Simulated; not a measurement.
**Formation energy and levels of the hydrogen on a lattice site H_S in La2PbS4 (I-42d)**

Charge states of H_S in La2PbS4 (I-42d), set against the band edges. Model: a cell of 56 host atoms with 1 S taken out and 1 H put in.

Main program and level: unnamed code; place-levels on PBEsol runs: charge-transition levels and formation energies with image-charge correction and potential alignment at the atomic sites.

## 1. Starting point

The cell holds 56 atoms: 16 La, 8 Pb, 31 S and 1 H. Cell: a = 12.256 Å, b = 12.256 Å, c = 12.285 Å, α = 59.9°, β = 59.9°, γ = 60.2°. It derives from La2PbS4 (space group I-42d). Nearest the centre at fractional (0.356, 0.450, 0.473): H42 at 0.00 Å, La7 at 2.89 Å, La9 at 2.92 Å, Pb17 at 2.97 Å, La2 at 3.03 Å, Pb22 at 3.10 Å, La15 at 3.11 Å, S39 at 3.24 Å.

The host's dielectric constants go in as inputs: (9.97, 9.97, 9.65) for the electrons alone, (38.65, 38.65, 35.03) with the ions, from a response run on this crystal (DFPT, PBEsol) at that run's own cell.

The cell's shortest repeat is 12.3 Å.

## 2. The runs of each charge state

Levels follow from differences of total energies between charge states, each relaxed by itself.

Each atom starts 0.05 Å or so off its site in a random direction. Forces are taken at one point at (¼, ¼, ¼). The cell holds 1 electron more than the neutral one, with a uniform background that keeps it neutral on the whole.

The sampling was tested on the host first: at the k-points planned (1x1x1 shifted 0.25 0.25 0.25) its energy lies -0.003 eV an atom from the dense-mesh value, under the bound of 0.02 eV set for this test; that bounds the host's error, not the defect's.

One of the inputs; charge, spin and start change from state to state.

qm1.relax/input.yaml reads:

```yaml
crystal:
  lattice:
    - [0.0, 8.68700355, 8.64614056]
    - [8.68700355, 0.0, 8.64614056]
    - [8.68700355, 8.68700355, 0.0]
  atoms:
    - { symbol: La, position: [0.1200609, 0.0049391, 0.1299391] }
    - { symbol: La, position: [0.3700609, 0.2549391, 0.3799391] }
    - { symbol: La, position: [0.6200609, 0.5049391, 0.6299391] }
[... 3 atom lines left out ...]
    - { symbol: La, position: [0.5049391, 0.6200609, 0.2450609] }
[... 1 atom line left out ...]
    - { symbol: La, position: [0.2450609, 0.6299391, 0.6200609] }
[... 5 atom lines left out ...]
    - { symbol: La, position: [0.6299391, 0.2450609, 0.5049391] }
[... 1 atom line left out ...]
    - { symbol: Pb, position: [0.125, 0.625, 0.375] }
[... 4 atom lines left out ...]
    - { symbol: Pb, position: [0.25, 0.25, 0.75] }
    - { symbol: Pb, position: [0.5, 0.5, 0.0] }
[... 3 atom lines left out ...]
    - { symbol: S, position: [0.72082915, 0.47337449, 0.35559432] }
    - { symbol: S, position: [0.97082915, 0.72337449, 0.60559432] }
    - { symbol: S, position: [0.23059432, 0.82520204, 0.34582915] }
    - { symbol: S, position: [0.48059432, 0.07520204, 0.59582915] }
[... 2 atom lines left out ...]
    - { symbol: S, position: [0.07520204, 0.48059432, 0.84837449] }
    - { symbol: S, position: [0.32520204, 0.73059432, 0.09837449] }
[... 4 atom lines left out ...]
    - { symbol: S, position: [0.59837449, 0.34582915, 0.23059432] }
[... 2 atom lines left out ...]
    - { symbol: H, position: [0.35559432, 0.45020204, 0.47337449] }
[... 2 atom lines left out ...]
    - { symbol: S, position: [0.09582915, 0.34837449, 0.57520204] }
[... 4 atom lines left out ...]
    - { symbol: S, position: [0.45020204, 0.35559432, 0.72082915] }
[... 2 atom lines left out ...]
    - { symbol: S, position: [0.22337449, 0.47082915, 0.20020204] }
    - { symbol: S, position: [0.47337449, 0.72082915, 0.45020204] }
[... 1 atom line left out ...]
    - { symbol: S, position: [0.97337449, 0.22082915, 0.95020204] }
  host:
    repeats: [1, 1, 1]
    atoms:
      - { symbol: La, position: [0.1200609, 0.0049391, 0.1299391] }
      - { symbol: La, position: [0.3700609, 0.2549391, 0.3799391] }
      # ... 54 more atoms of the perfect host
total_charge: -1
basis:
  ecutwfc: 420
  xc_grid: 2
hamiltonian:
  xc: pbesol
kpoints:
  mp_grid: { grid: [1, 1, 1], shift: [0.25, 0.25, 0.25] }
scf:
  occupations: { method: fixed }
  max_iter: 100
output:
  forces: true
  charged_corrections:
    epsilon: [9.97, 9.97, 9.65]
    static_epsilon: [38.65, 38.65, 35.03]
    defect_position: [0.355594, 0.450202, 0.473374]
relax:
  f_tol: 0.02
  max_steps: 80
  random_displacement: { amplitude: 0.05, seed: 7664 }
checkpoint:
  write: "../qm1.relax.run"
  compress: false
  write_wavefunctions: true
  write_every: 100000
```

Command:

```console
dft run input.yaml --threads 4 --pin off --max-ram 14131MiB --backend cpu --events-out ev --progress --plain --runs-dir out
```

Defect states can disperse in a cell of this size, so the energy is taken again at a 2×2×2 shifted mesh, on the relaxed structure.

The run of this state that the levels use, under PBEsol:

qm1.point/input.yaml reads:

```yaml
crystal:
  checkpoint: "../qm1.relax.run"
  host: checkpoint
total_charge: -1
basis:
  ecutwfc: 420
  xc_grid: 2
hamiltonian:
  xc: pbesol
kpoints:
  mp_grid: { grid: [2, 2, 2], shift: [0.5, 0.5, 0.5] }
scf:
  occupations: { method: fermi_dirac, width: 0.01 }
  max_iter: 100
output:
  forces: true
  eigenvalues: true
  charged_corrections:
    epsilon: [9.97, 9.97, 9.65]
    static_epsilon: [38.65, 38.65, 35.03]
    defect_position: [0.355594, 0.450202, 0.473374]
  eigenstates: { localisation: true }
  populations: true
  band_densities: [{ bands: [v1, v1] }, { bands: [c1, c1] }]
  write_density: true
  write_potential: true
  volumetric_format: npy
checkpoint:
  read: "../qm1.relax.run"
  write: "../qm1.point.run"
  compress: false
  write_wavefunctions: false
  write_every: 100000
```

Relaxations under PBEsol at one point at (¼, ¼, ¼); times on 4 threads of Arm Neoverse V2, shared host:

```
charge  moment (μB)  occupations    outcome  steps  largest displacement against the far atoms (Å)     time
    −1            0        fixed  converged     12                                            1.24  3.2 min
     0            1        fixed  converged     14                                            0.98  7.5 min
    +1            0        fixed  converged     11                                            0.88  2.7 min
    +2            1        fixed  converged     11                                            0.88  6.5 min
    −1            2        fixed  converged     11                                            1.04  6.6 min
```

Single points under PBEsol at a 2×2×2 shifted mesh; times on 4 threads of Arm Neoverse V2, shared host:

```
charge  moment (μB)  occupations    outcome     time
    −1            0  fermi-dirac  converged  2.4 min
     0            1  fermi-dirac  converged  5.2 min
    +1            0  fermi-dirac  converged  2.3 min
    +2            1  fermi-dirac  converged  5.1 min
    −1            2  fermi-dirac  converged  5.5 min
```

Distances (Å) from H42 to the nearest atoms after relaxation with PBEsol:

```
charge  moment (μB)       1.       2.       3.      4.      5.      6.
    −1            0  La 2.28  La 2.52  La 2.52  S 2.69  S 3.02  S 3.10
    −1            2  La 2.33  La 2.44  La 2.68  S 2.83  S 3.11  S 3.17
     0            1  La 2.33  La 2.47  La 2.78  S 2.79  S 3.14  S 3.20
    +1            0  Pb 2.38  La 2.47  La 2.49  S 2.95  S 3.33  S 3.34
    +2            1  Pb 2.37  La 2.47  La 2.50  S 2.94  S 3.35  S 3.35
```

## 3. Levels against the band edges, PBEsol

A charged cell interacts with its images and the background, and its potential has another zero than the host's. place-levels removes the first by a point-charge model, screened by the static dielectric constant since the ions have relaxed around the charge, and the second by comparing potentials at atoms far from the defect.

The host is a run of the defect-free crystal in the same cutoffs, grids and k-points, so that basis and sampling errors cancel in part in the differences. Its band edges come from a run of the primitive cell that searches the zone for them. Chemical potentials are energies per atom of S (S12 rings, Pnnm, not the stable S8 form) and H (H2 molecule), run with the same functional and cutoff.

levels.point.yaml reads:

```yaml
host:
  run: host.point.run
  levels_from: { run: edges.point.run }
states: [qm1.point.run, q0_M1.point.run, qp1.point.run, qp2_M1.point.run, qm1_M2.point.run]
geometry_from:
  qm1.point.run: qm1.relax.run
  q0_M1.point.run: q0_M1.relax.run
  qp1.point.run: qp1.relax.run
  qp2_M1.point.run: qp2_M1.relax.run
  qm1_M2.point.run: qm1_M2.relax.run
  host.point.run: host.relax.run
chemical_potentials:
  S:
    energy: -884.879081
    dataset: "<sha256 of the dataset>"
  H:
    energy: -15.609288
    dataset: "<sha256 of the dataset>"
epsilon: [9.97, 9.97, 9.65]
static_epsilon: [38.65, 38.65, 35.03]
vertical:
  - { from: qm1.point.run, to: qm1.point_neutral.run }
  - { from: qp1.point.run, to: qp1.point_neutral.run }
  - { from: qp2_M1.point.run, to: qp2_M1.point_neutral.run }
  - { from: qm1_M2.point.run, to: qm1_M2.point_neutral.run }
```

Command:

```console
dft place-levels levels.point.yaml -- --threads 4 --pin off --max-ram 14131MiB
```

Numbers of over 12 decimals in the logs are rounded to 6 here.

What it wrote:

```text
[... repeated set-up lines and file paths are left out, and long positions are rounded to six places ...]
(+2/+1) 0.038 eV beneath the valence edge (-0.143 eV without the band-filling correction), in the valence band
(+1/0) 1.969 eV above the valence edge, 0.127 eV under the conduction edge; not on the lower envelope
(0/-1) 1.786 eV above the valence edge, 0.309 eV under the conduction edge; not on the lower envelope
(+1/-1) 1.878 eV above the valence edge, 0.218 eV under the conduction edge: charges between them are lowest nowhere
formation energy of charge +2: +1.156 eV with the Fermi level at the valence edge
formation energy of charge +1: +1.118 eV with the Fermi level at the valence edge
formation energy of charge 0: +3.087 eV with the Fermi level at the valence edge
formation energy of charge -1: +4.873 eV with the Fermi level at the valence edge
vertical -1 to 0: no energy, since no alignment is typed
  the change from vertical[0].from (qm1.point.run) to vertical[0].to (qm1.point_neutral.run): by its potential at epsilon [9.97, 9.97, 9.65] it stands at 0.243 0.532 0.408, with an rms radius of about 3.1 Å (1.9 1.8 1.6 Å across the planes of the cell's [...]
vertical +1 to 0: no energy, since no alignment is typed
  the change from vertical[1].from (qp1.point.run) to vertical[1].to (qp1.point_neutral.run): by its potential at epsilon [9.97, 9.97, 9.65] it stands at 0.371 0.486 0.410, with an rms radius of about 5.3 Å (3.0 3.2 3.0 Å across the planes of the cell's [...]
vertical +2 to 0: no energy, since no alignment is typed
  the change from vertical[2].from (qp2_M1.point.run) to vertical[2].to (qp2_M1.point_neutral.run): by its potential at epsilon [9.97, 9.97, 9.65] it stands at 0.362 0.502 0.403, with an rms radius of about 6.1 Å (3.6 3.5 3.5 Å across the planes of the cell's [...]
vertical -1 to 0: no energy, since no alignment is typed
  the change from vertical[3].from (qm1_M2.point.run) to vertical[3].to (qm1_M2.point_neutral.run): by its potential at epsilon [9.97, 9.97, 9.65] it stands at 0.303 0.357 0.589, with an rms radius of about 4.1 Å (1.9 2.6 2.6 Å across the planes of the cell's [...]
  edges by pbesol of host.levels_from (edges.point.run), its mesh sampled to repeats of 37.56 Å (the valence edge +0.047 eV and the conduction edge -0.079 eV from those of the host's own run), gap 2.096 eV; the host is sampled to repeats of 24.51 Å
  the defect's cells are sampled to repeats of 24.51 Å, like sampling
  charge +2: -220182.6973 eV with its correction of -0.179 eV, at epsilon [38.65, 38.65, 35.03], aligned at sites: -0.1913 eV, mean over 11 atomic sites at or beyond 6.13 Å from the host's site at [0.3555, 0.4503, 0.4734] by the defect at [0.3556, 0.4502, [...]
  states[3] (qp2_M1.point.run): levels filled in part (TS 0.006 eV): its energy is of no whole electron's
  charge +1: -220173.5958 eV with its correction of -0.113 eV, at epsilon [38.65, 38.65, 35.03], aligned at sites: -0.1635 eV, mean over 11 atomic sites at or beyond 6.13 Å from the host's site at [0.3555, 0.4503, 0.4734] by the defect at [0.3556, 0.4502, [...]
  charge 0: +0.000 eV for its dipole among its images, +0.000 omitted
  charge -1: -220151.3516 eV with its correction of +0.193 eV, at epsilon [38.65, 38.65, 35.03], aligned at sites: -0.1419 eV, mean over 11 atomic sites at or beyond 6.13 Å from the host's site at [0.3555, 0.4503, 0.4734] by the defect at [0.3556, 0.4502, [...]
  charge -1: states[4] (qm1_M2.point.run) stands 0.325 eV higher, with a moment of 2.00 μB against 0.00
  of states[3] (qp2_M1.point.run): it parts from the run at its places by a charge that spreads by about 3.6 Å along one vector (1.7 Å or more is wide), by its potential at epsilon [9.97, 9.97, 9.65], taken for that of held ions (one typed too small widens [...]
  of states[2] (qp1.point.run): it parts from the run at its places by a charge that spreads by about 3.2 Å along one vector (1.7 Å or more is wide), by its potential at epsilon [9.97, 9.97, 9.65], taken for that of held ions (one typed too small widens it), [...]
  of states[1] (q0_M1.point.run): its displacements don't fall off away from the defect: farther atoms stand 0.036 Å off the host's places. [...]
  of states[0] (qm1.point.run): it parts from the run at its places by a charge that spreads by about 1.9 Å along one vector (1.7 Å or more is wide), by its potential at epsilon [9.97, 9.97, 9.65], taken for that of held ions (one typed too small widens it), [...]
  of states[4] (qm1_M2.point.run): it parts from the run at its places by a charge that spreads by about 2.6 Å along one vector (1.7 Å or more is wide), by its potential at epsilon [9.97, 9.97, 9.65], taken for that of held ions (one typed too small widens [...]
  of vertical[0].from (qm1.point.run): its displacements don't fall off away from the defect: farther atoms stand 0.057 Å off the host's places. [...]
  of vertical[0].to (qm1.point_neutral.run): its displacements don't fall off away from the defect: farther atoms stand 0.057 Å off the host's places. [...]
  of vertical[1].from (qp1.point.run): its displacements don't fall off away from the defect: farther atoms stand 0.038 Å off the host's places. [...]
  vertical[1].to (qp1.point_neutral.run): levels filled in part (TS 0.006 eV): its energy is of no whole electron's
  of vertical[1].to (qp1.point_neutral.run): its displacements don't fall off away from the defect: farther atoms stand 0.038 Å off the host's places. [...]
  vertical[2].from (qp2_M1.point.run): levels filled in part (TS 0.006 eV): its energy is of no whole electron's
  of vertical[2].from (qp2_M1.point.run): its displacements don't fall off away from the defect: farther atoms stand 0.049 Å off the host's places. [...]
  vertical[2].to (qp2_M1.point_neutral.run): levels filled in part (TS 0.006 eV): its energy is of no whole electron's
  of vertical[2].to (qp2_M1.point_neutral.run): its displacements don't fall off away from the defect: farther atoms stand 0.049 Å off the host's places. [...]
  of vertical[3].from (qm1_M2.point.run): its displacements don't fall off away from the defect: farther atoms stand 0.04 Å off the host's places. [...]
  of vertical[3].to (qm1_M2.point_neutral.run): its displacements don't fall off away from the defect: farther atoms stand 0.04 Å off the host's places. [...]
```

Wall time 0.5 s (4 threads of Arm Neoverse V2, shared host).

(Part 1 of 2 ends here.)

[Logs are printed without paths, hosts, clocks, repeated set-up lines and the standing remarks that a program may print on its own settings, such as how far it seeks lower states.]

[Hosts, paths, dates, database ids (printed as entryN), source tags and the programs' standing remarks are cut or masked in the printed files.]

[Where a table of states has a column of steps, it counts the stored structures, which are thinned; the runs took as many ionic steps or more.]

[A defect's name tells the site on which it was built; relaxed atoms can leave that site.]

[For some hosts the program warned that the k-mesh of the response run may be too coarse for force constants and the static dielectric constant; such warnings are not shown here.]
